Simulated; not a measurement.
# Photoemission of amorphous In2O3, part 2 of 7

Wanted: XPS lines and valence band of amorphous In2O3, from a random start taken through short hot and cool dynamics. Spin–orbit coupling is left out of the bands throughout.

DFT, PBEsol, plane-wave PAW, scalar-relativistic; PAW set soft_1.

So far: Starting point; Relaxation.

### Step 3. Dynamics at 3000 K

A short run with the thermostat set to 3000 K, starting from rest and too brief to equilibrate, lets the random network rearrange; the cutoff and mesh are cut down, since only a plausible structure is wanted. It starts from the last accepted geometry of the run before, which hadn't met its force target.

Input file input.yaml:

```yaml
crystal:
  lattice:
    - [8.3217267106, 0.0, 0.0]
    - [0.0, 8.3217267106, 0.0]
    - [0.0, 0.0, 8.3217267106]
  atoms:
    - { symbol: In, position: [0.59473895, 0.8879734, 0.88146502] }
    - { symbol: In, position: [0.09160214, 0.36244461, 0.8541255] }
    - { symbol: In, position: [-0.05622884, 0.7134607, 0.75833336] }
    - { symbol: In, position: [0.52340327, 0.3253582, 0.26477354] }
    - { symbol: In, position: [0.14452337, 0.54836756, 0.36426298] }
    - { symbol: In, position: [0.55589941, 0.93394163, 0.33793011] }
    - { symbol: In, position: [0.8054749, 0.59399199, 0.10966871] }
    - { symbol: In, position: [0.33722472, 0.60070814, 0.62749766] }
    - { symbol: In, position: [-0.00706308, -0.08242148, 0.21255589] }
    - { symbol: In, position: [0.3406984, 0.64944611, 0.03977852] }
    - { symbol: In, position: [0.58407698, 0.38173424, 0.85538894] }
    - { symbol: In, position: [0.83857753, 0.22825696, 0.51217027] }
    - { symbol: In, position: [0.73205925, 0.64131065, 0.51991265] }
    - { symbol: In, position: [0.2834413, 0.14336243, 0.59973383] }
    - { symbol: In, position: [0.29123872, 1.05796457, 0.9926691] }
    - { symbol: In, position: [-0.18158587, 0.15301452, 1.05249203] }
    - { symbol: O, position: [0.55372715, 0.19768638, 0.03866121] }
    - { symbol: O, position: [0.36904625, 0.35972955, 0.72633459] }
    - { symbol: O, position: [0.65755704, 0.40757226, 0.46552574] }
    - { symbol: O, position: [0.40143171, 0.1324135, 0.37749173] }
    - { symbol: O, position: [1.04771657, 0.95153822, 0.71698834] }
    - { symbol: O, position: [0.56707798, 0.51720083, 0.09749767] }
    - { symbol: O, position: [0.45362028, 0.87185848, 0.10744933] }
    - { symbol: O, position: [0.84266574, 0.435842, 0.89191345] }
    - { symbol: O, position: [1.1053152, 0.95999427, 0.44780093] }
    - { symbol: O, position: [-0.09100143, 0.37175794, 0.1782922] }
    - { symbol: O, position: [0.81771239, -0.2020803, -0.03744019] }
    - { symbol: O, position: [0.4940316, 0.65787801, 0.81997333] }
    - { symbol: O, position: [0.9722314, 0.97131152, 0.56436376] }
    - { symbol: O, position: [-0.01597385, 0.35174311, 0.33296311] }
    - { symbol: O, position: [0.28776095, 0.42580983, 0.18166795] }
    - { symbol: O, position: [0.81465136, 0.74917481, 0.30517068] }
    - { symbol: O, position: [0.59765325, 0.04460745, 0.67736375] }
    - { symbol: O, position: [0.75024694, 0.09010702, 0.31617753] }
    - { symbol: O, position: [0.50252167, 0.7407816, 0.47986579] }
    - { symbol: O, position: [1.06385217, 0.27970541, 0.62350618] }
    - { symbol: O, position: [0.71234868, 0.17247106, 0.73278674] }
    - { symbol: O, position: [0.1115039, 0.69534583, 0.15762594] }
    - { symbol: O, position: [0.16521403, 0.60960521, 0.83343713] }
    - { symbol: O, position: [0.21472383, 0.29339127, 0.07278393] }
kpoints:
  mp_grid: { grid: [1, 1, 1] }
scf:
  occupations: { method: fermi_dirac, width: 0.1 }
  n_extra_bands: 26
hamiltonian:
  xc: pbesol
  pseudopotentials: { kind: paw, paw: { folder: soft_1 }, xc_functional: pbe }
output:
  forces: true
basis:
  ecutwfc: 320
md:
  timestep: 1.5
  n_steps: 495
  ensemble: nvt_langevin
  temperature: 3000
  seed: 2
```

Run with:

```
$ dft run input.yaml --threads 8 --pin off --max-ram 23552MiB --backend cpu --events-out ev --progress --plain --runs-dir out
```

Numbers of over 12 decimals in the logs are rounded to 6 here.

Log:

```text
Warning: md: disabling space-group detection — thermal motion breaks the input geometry's symmetry, so no spatial operation reduces the k-mesh or symmetrises the density; time reversal is kept, so that k and −k are solved as one point where they differ and the mesh holds both, and exact exchange and, on two spinor components, a DFT+U term hold to it where the run has them: on two components no moment then forms, and  [...]
[...]
Crystal: 40 atoms, lattice volume = 576.289 Å³
Basis set: ecut = 320 eV, 7497 PW (Γ), exchange–correlation on 100×100×100 points (8 copies of the dense FFT grid, shifted against one another)
Bands: 202, of which v1, the nominal top of the filled ones, is band 176 counted from 1 (175 counted from 0)
Symmetry: 1 space group operations
k-points: 1
[...]
SCF iter   1: F=—  HF=-101873.255114 eV  |F-HF|=—  |Δ(HF+E_count)|=         —  Δρ=1.31e-1  dr2=1.93e2  ethr=3.10e-3  ⟨swp⟩=6.0  Hψ=733  notcnv=0
[...]
SCF iter  13: F=-101843.227104 eV  HF=-101843.227104 eV  |F-HF|=1.82e-9  |Δ(HF+E_count)|=   1.68e-8  Δρ=1.13e-6  dr2=8.36e-9  ethr=1.14e-11  ⟨swp⟩=4.0  Hψ=632  notcnv=0
SCF 1 converged in 13 iterations: F = -101843.227104 eV  dr2 = 8.36e-9
[...]
md step     0: t =     0.00 fs  T =     0.0 K  F+E_penalty+E_count = -101843.22710383 eV  E_kin = 0.000000 eV  (13 SCF iters)
[...]
SCF iter   8: F=-101843.231942 eV  HF=-101843.231942 eV  |F-HF|=2.63e-9  |Δ(HF+E_count)|=   1.41e-9  Δρ=1.07e-6  dr2=4.69e-9  ethr=1.14e-11  ⟨swp⟩=4.0  Hψ=574  notcnv=0
SCF 2 converged in 8 iterations: F = -101843.231942 eV  dr2 = 4.69e-9
md step     1: t =     1.50 fs  T =   105.2 K  F+E_penalty+E_count = -101843.23194242 eV  E_kin = 0.544147 eV  (8 SCF iters)
[...]
SCF iter   8: F=-101843.236658 eV  HF=-101843.236658 eV  |F-HF|=1.77e-8  |Δ(HF+E_count)|=   5.69e-9  Δρ=2.63e-6  dr2=3.02e-8  ethr=1.14e-11  ⟨swp⟩=4.0  Hψ=621  notcnv=0
SCF 3 converged in 8 iterations: F = -101843.236658 eV  dr2 = 3.02e-8
md step     2: t =     3.00 fs  T =   202.1 K  F+E_penalty+E_count = -101843.23665780 eV  E_kin = 1.044944 eV  (8 SCF iters)
[... from here on, the SCF cycles and remarks between the steps are left out ...]
md step     3: t =     4.50 fs  T =   280.3 K  F+E_penalty+E_count = -101843.23275009 eV  E_kin = 1.449336 eV  (9 SCF iters)
md step     4: t =     6.00 fs  T =   331.9 K  F+E_penalty+E_count = -101843.20988628 eV  E_kin = 1.716301 eV  (9 SCF iters)
md step     5: t =     7.50 fs  T =   440.0 K  F+E_penalty+E_count = -101843.16177833 eV  E_kin = 2.275071 eV  (8 SCF iters)
md step     6: t =     9.00 fs  T =   540.3 K  F+E_penalty+E_count = -101843.09377520 eV  E_kin = 2.793352 eV  (8 SCF iters)
md step     7: t =    10.50 fs  T =   603.6 K  F+E_penalty+E_count = -101843.00469200 eV  E_kin = 3.120802 eV  (7 SCF iters)
md step     8: t =    12.00 fs  T =   682.4 K  F+E_penalty+E_count = -101842.89255584 eV  E_kin = 3.528441 eV  (8 SCF iters)
md step     9: t =    13.50 fs  T =   764.1 K  F+E_penalty+E_count = -101842.76280885 eV  E_kin = 3.950679 eV  (7 SCF iters)
md step    10: t =    15.00 fs  T =   819.1 K  F+E_penalty+E_count = -101842.64050997 eV  E_kin = 4.235165 eV  (10 SCF iters)
md step    11: t =    16.50 fs  T =   827.8 K  F+E_penalty+E_count = -101842.55079807 eV  E_kin = 4.279941 eV  (8 SCF iters)
md step    12: t =    18.00 fs  T =   813.6 K  F+E_penalty+E_count = -101842.48293936 eV  E_kin = 4.206858 eV  (8 SCF iters)
md step    13: t =    19.50 fs  T =   801.1 K  F+E_penalty+E_count = -101842.44066046 eV  E_kin = 4.141752 eV  (9 SCF iters)
md step    14: t =    21.00 fs  T =   898.2 K  F+E_penalty+E_count = -101842.43234320 eV  E_kin = 4.644303 eV  (8 SCF iters)
md step    15: t =    22.50 fs  T =   910.8 K  F+E_penalty+E_count = -101842.41794884 eV  E_kin = 4.709259 eV  (7 SCF iters)
md step    16: t =    24.00 fs  T =   889.0 K  F+E_penalty+E_count = -101842.39239745 eV  E_kin = 4.596422 eV  (8 SCF iters)
md step    17: t =    25.50 fs  T =   955.4 K  F+E_penalty+E_count = -101842.38433729 eV  E_kin = 4.939647 eV  (8 SCF iters)
md step    18: t =    27.00 fs  T =  1016.8 K  F+E_penalty+E_count = -101842.39382772 eV  E_kin = 5.257098 eV  (8 SCF iters)
md step    19: t =    28.50 fs  T =  1098.5 K  F+E_penalty+E_count = -101842.38905822 eV  E_kin = 5.679776 eV  (8 SCF iters)
md step    20: t =    30.00 fs  T =  1172.5 K  F+E_penalty+E_count = -101842.35066570 eV  E_kin = 6.062539 eV  (10 SCF iters)
md step    21: t =    31.50 fs  T =  1152.3 K  F+E_penalty+E_count = -101842.26197791 eV  E_kin = 5.957763 eV  (9 SCF iters)
md step    22: t =    33.00 fs  T =  1245.9 K  F+E_penalty+E_count = -101842.11884638 eV  E_kin = 6.441554 eV  (8 SCF iters)
md step    23: t =    34.50 fs  T =  1268.5 K  F+E_penalty+E_count = -101841.92332207 eV  E_kin = 6.558635 eV  (8 SCF iters)
md step    24: t =    36.00 fs  T =  1278.9 K  F+E_penalty+E_count = -101841.68699326 eV  E_kin = 6.612614 eV  (8 SCF iters)
md step    25: t =    37.50 fs  T =  1431.1 K  F+E_penalty+E_count = -101841.43045414 eV  E_kin = 7.399430 eV  (8 SCF iters)
md step    26: t =    39.00 fs  T =  1350.7 K  F+E_penalty+E_count = -101841.14679977 eV  E_kin = 6.983468 eV  (8 SCF iters)
md step    27: t =    40.50 fs  T =  1368.0 K  F+E_penalty+E_count = -101840.86662082 eV  E_kin = 7.072982 eV  (8 SCF iters)
md step    28: t =    42.00 fs  T =  1349.1 K  F+E_penalty+E_count = -101840.61370668 eV  E_kin = 6.975226 eV  (8 SCF iters)
md step    29: t =    43.50 fs  T =  1428.9 K  F+E_penalty+E_count = -101840.36080258 eV  E_kin = 7.387778 eV  (8 SCF iters)
md step    30: t =    45.00 fs  T =  1364.6 K  F+E_penalty+E_count = -101840.08937252 eV  E_kin = 7.055686 eV  (10 SCF iters)
md step    31: t =    46.50 fs  T =  1386.8 K  F+E_penalty+E_count = -101839.83467766 eV  E_kin = 7.170313 eV  (8 SCF iters)
md step    32: t =    48.00 fs  T =  1376.7 K  F+E_penalty+E_count = -101839.65372463 eV  E_kin = 7.118227 eV  (8 SCF iters)
md step    33: t =    49.50 fs  T =  1329.1 K  F+E_penalty+E_count = -101839.56311173 eV  E_kin = 6.871874 eV  (8 SCF iters)
md step    34: t =    51.00 fs  T =  1410.5 K  F+E_penalty+E_count = -101839.53053726 eV  E_kin = 7.292747 eV  (8 SCF iters)
md step    35: t =    52.50 fs  T =  1459.9 K  F+E_penalty+E_count = -101839.49642558 eV  E_kin = 7.548248 eV  (9 SCF iters)
md step    36: t =    54.00 fs  T =  1432.8 K  F+E_penalty+E_count = -101839.41075415 eV  E_kin = 7.408098 eV  (8 SCF iters)
md step    37: t =    55.50 fs  T =  1444.8 K  F+E_penalty+E_count = -101839.30637128 eV  E_kin = 7.469991 eV  (9 SCF iters)
md step    38: t =    57.00 fs  T =  1476.2 K  F+E_penalty+E_count = -101839.19195259 eV  E_kin = 7.632771 eV  (8 SCF iters)
md step    39: t =    58.50 fs  T =  1423.9 K  F+E_penalty+E_count = -101839.07787459 eV  E_kin = 7.362219 eV  (9 SCF iters)
[...]
md step    55: t =    82.50 fs  T =  2095.8 K  F+E_penalty+E_count = -101838.98905033 eV  E_kin = 10.836200 eV  (8 SCF iters)
md step    56: t =    84.00 fs  T =  2167.1 K  F+E_penalty+E_count = -101838.81714840 eV  E_kin = 11.204769 eV  (7 SCF iters)
md step    57: t =    85.50 fs  T =  2134.4 K  F+E_penalty+E_count = -101838.55624659 eV  E_kin = 11.035689 eV  (7 SCF iters)
md step    58: t =    87.00 fs  T =  2055.5 K  F+E_penalty+E_count = -101838.24305905 eV  E_kin = 10.627686 eV  (8 SCF iters)
md step    59: t =    88.50 fs  T =  2181.0 K  F+E_penalty+E_count = -101837.91625937 eV  E_kin = 11.276521 eV  (7 SCF iters)
md step    60: t =    90.00 fs  T =  2135.7 K  F+E_penalty+E_count = -101837.58019627 eV  E_kin = 11.042599 eV  (11 SCF iters)
md step    61: t =    91.50 fs  T =  2121.4 K  F+E_penalty+E_count = -101837.25435447 eV  E_kin = 10.968517 eV  (9 SCF iters)
md step    62: t =    93.00 fs  T =  2049.2 K  F+E_penalty+E_count = -101836.93661386 eV  E_kin = 10.595231 eV  (9 SCF iters)
md step    63: t =    94.50 fs  T =  1922.1 K  F+E_penalty+E_count = -101836.68831795 eV  E_kin = 9.938077 eV  (8 SCF iters)
md step    64: t =    96.00 fs  T =  1892.2 K  F+E_penalty+E_count = -101836.52820240 eV  E_kin = 9.783303 eV  (8 SCF iters)
md step    65: t =    97.50 fs  T =  1869.6 K  F+E_penalty+E_count = -101836.44069419 eV  E_kin = 9.666535 eV  (8 SCF iters)
SCF iter   1: F=—  HF=-101836.374970 eV  |F-HF|=—  |Δ(HF+E_count)|=         —  Δρ=1.14e-3  dr2=2.21e-3  ethr=5.61e-6  ⟨swp⟩=4.0  Hψ=645  notcnv=0  defer=10
[...]
SCF iter   9: F=-101836.374607 eV  HF=-101836.374607 eV  |F-HF|=1.38e-8  |Δ(HF+E_count)|=   1.14e-8  Δρ=1.62e-6  dr2=2.03e-8  ethr=1.14e-11  ⟨swp⟩=3.0  Hψ=555  notcnv=0
SCF 67 converged in 9 iterations: F = -101836.374607 eV  dr2 = 2.03e-8
md step    66: t =    99.00 fs  T =  1832.0 K  F+E_penalty+E_count = -101836.37460657 eV  E_kin = 9.472062 eV  (9 SCF iters)
SCF iter   1: F=—  HF=-101836.311060 eV  |F-HF|=—  |Δ(HF+E_count)|=         —  Δρ=1.01e-3  dr2=2.19e-3  ethr=6.28e-6  ⟨swp⟩=4.0  Hψ=644  notcnv=0  defer=10
[...]
SCF iter   7: F=—  HF=-101836.310757 eV  |F-HF|=—  |Δ(HF+E_count)|=   7.42e-8  Δρ=7.66e-6  dr2=5.05e-7  ethr=2.81e-10  ⟨swp⟩=2.0  Hψ=364  notcnv=0  defer=10
SCF
```

Wall time 10 min (8 threads of Arm Neoverse V2, shared host); peak memory 0.6 GiB; 68 min of CPU time.

The column dr2 measures how far the density is from self-consistency, as an energy; F and HF (Harris–Foulkes) agree once it is small.

Rows from the run:

| time (fs) | T (K) | potential (meV/atom) |
| --- | --- | --- |
| 0.0 | 0 | 0.0 |
| 49.5 | 1329 | 91.6 |
| 99.0 | 1832 | 171.3 |
| 148.5 | 3035 | 167.6 |
| 198.0 | 3489 | 133.0 |
| 247.5 | 2901 | 216.6 |
| 297.0 | 2739 | 239.6 |
| 346.5 | 3449 | 173.3 |
| 396.0 | 4032 | 130.0 |
| 445.5 | 3481 | 204.4 |
| 495.0 | 3039 | 127.7 |
| 544.5 | 3226 | 134.8 |
| 594.0 | 3081 | 166.5 |
| 643.5 | 2866 | 83.2 |
| 693.0 | 3371 | 14.0 |
| 742.5 | 2641 | 54.4 |

Mean square displacement at the end: In 0.96 Å², O 3.0 Å².

Positions (Å) and forces (eV/Å) at 742.5 fs:

```xyz
40
Lattice="8.322 0.000 0.000 0.000 8.322 0.000 0.000 0.000 8.322" Properties=species:S:1:pos:R:3:forces:R:3 pbc="T T T"
In    5.038    7.963    6.609    1.404   -1.048    0.193
In    0.913    3.797    7.941    2.426   -0.889   -2.259
In   -0.266    6.660    7.546   -1.097    5.039    2.219
In    4.341    3.456    2.246   -1.167    0.185    0.283
In    1.387    4.167    2.777   -1.442    2.772   -3.538
In    5.276    7.795    1.890    0.940    0.626    0.531
In    6.692    4.716    1.052    0.925    1.374    0.417
In    2.534    6.052    5.635    0.352    0.126   -0.519
In    0.584    1.054    1.869   -0.713   -1.838   -1.090
In    2.678    6.813    1.980   -2.173   -0.396    0.435
In    4.754    3.357    5.895    0.274    0.992    0.877
In    7.306    2.396    4.003   -2.064    0.215    0.186
In    6.683    6.473    4.083    1.657   -2.901    1.466
In    2.506    1.362    4.727   -0.427    0.983    0.266
In    2.850    9.535    8.286   -0.685    1.066   -2.979
In   -1.494    1.813    7.897    0.332   -3.159    1.528
O     4.842    2.047   -0.628   -1.806   -0.324   -0.337
O     2.197    2.619    6.598    1.666   -0.033   -0.492
O     4.661    2.475    4.018   -1.343   -0.659    1.215
O     2.782    0.890    1.947   -0.744   -1.094    2.555
O     8.969    9.322    7.952    2.145   -2.897    0.059
O     2.453    3.330    1.155    0.742    0.813    0.254
O     4.000    7.639    0.414   -1.052   -0.518   -2.630
O     6.997    4.943    7.298   -1.391   -2.149    2.340
O     9.591    8.040    3.923    0.687    0.983   -1.259
O    -2.005    3.036    2.060   -2.553   -2.436    0.371
O     6.932   -0.112    0.884    0.581    1.075   -1.557
O     4.596    5.509    5.440    0.070   -0.557    1.022
O     9.110    7.162    4.899   -0.692   -0.526   -0.242
O    -0.599    4.629    3.013   -1.165    1.826    1.584
O     2.563    5.356    3.682    1.538    1.696   -0.037
O     6.909    7.296    6.037   -1.907    1.237   -0.156
O     3.188   -0.188    5.924   -0.046    0.069    0.233
O     6.154   -0.034    3.600   -0.315    1.775    0.383
O     4.765    5.613    2.405    1.222    0.625   -1.371
O     9.349    2.742    3.900   -0.322   -5.254    2.498
O     6.879    2.175    6.020   -0.703    1.361   -3.851
O     0.477    6.471    1.248    1.763   -0.481    0.374
O     1.095    5.481    7.001    4.523   -0.774   -2.323
O    -0.218    2.686    0.713    0.559    3.095    3.349
```

The pair distribution g(r) has structure finer than the step of the table below, so its rows give means over 0.2 Å, whole bins alone (the curve runs from 0.0364 to 5.79 Å). Peaks (Å: height): O–O 2.73: 1.83, 2.95: 1.98, 3.39: 1.98, 3.75: 1.21, 4.11: 1.34, 4.62: 1.13, 5.64: 1.40; O–In 2.00: 3.83, 2.22: 4.53, 4.99: 1.54; In–In 3.09: 2.83, 3.24: 3.75, 3.60: 2.60, 3.75: 2.36, 3.97: 1.29, 4.33: 1.47, 4.62: 1.38.

From the last frames. The pair distribution g(r) by r; means over each step:

| r (Å) | O–O | O–In | In–In |
| --- | --- | --- | --- |
| 1.0 | 0 | 0 | 0 |
| 1.2 | 0.0581 | 0 | 0 |
| 1.4 | 0.370 | 0 | 0 |
| 1.6 | 0 | 0 | 0 |
| 1.8 | 0 | 0.551 | 0 |
| 2.0 | 0.0575 | 3.28 | 0 |
| 2.2 | 0.254 | 3.38 | 0 |
| 2.4 | 0.351 | 1.43 | 0 |
| 2.6 | 1.02 | 1.02 | 0 |
| 2.8 | 1.58 | 0.941 | 0.508 |
| 3.0 | 1.71 | 0.595 | 1.24 |
| 3.2 | 1.15 | 0.379 | 2.25 |
| 3.4 | 1.55 | 0.366 | 1.55 |
| 3.6 | 1.03 | 0.677 | 2.00 |
| 3.8 | 1.02 | 0.630 | 1.31 |
| 4.0 | 1.18 | 0.768 | 0.992 |
| 4.2 | 1.07 | 1.07 | 0.887 |
| 4.4 | 0.752 | 1.14 | 1.14 |
| 4.6 | 1.00 | 1.44 | 0.985 |
| 4.8 | 0.628 | 1.27 | 0.513 |
| 5.0 | 0.601 | 1.29 | 0.692 |
| 5.2 | 0.883 | 1.11 | 0.530 |
| 5.4 | 0.885 | 1.18 | 0.788 |
| 5.6 | 1.25 | 0.959 | 0.743 |

Beyond half the shortest lattice vector, 4.2 Å, g(r) counts periodic images.

This step gave:

```yaml
free_energy: -101841.0522 eV
energy_at_zero_smearing: -101841.0459 eV
smearing_term_ts: 0.01259 eV
fermi_energy: 9.100 eV
gap_by_band_count: 1.089 eV
symmetry_operations: 1
```

(Continued in part 3 of 7.)

[Logs are printed without paths, hosts, clocks, repeated set-up lines and the standing remarks that a program may print on its own settings, such as how far it seeks lower states.]

[Hosts, paths, dates, database ids (printed as entryN), source tags and the programs' standing remarks are cut or masked in the printed files.]

[Maps of the electrostatic potential energy from the program leave out the sawtooth potential of an applied field or a dipole correction, so their vacuum need not be flat; work functions include it.]
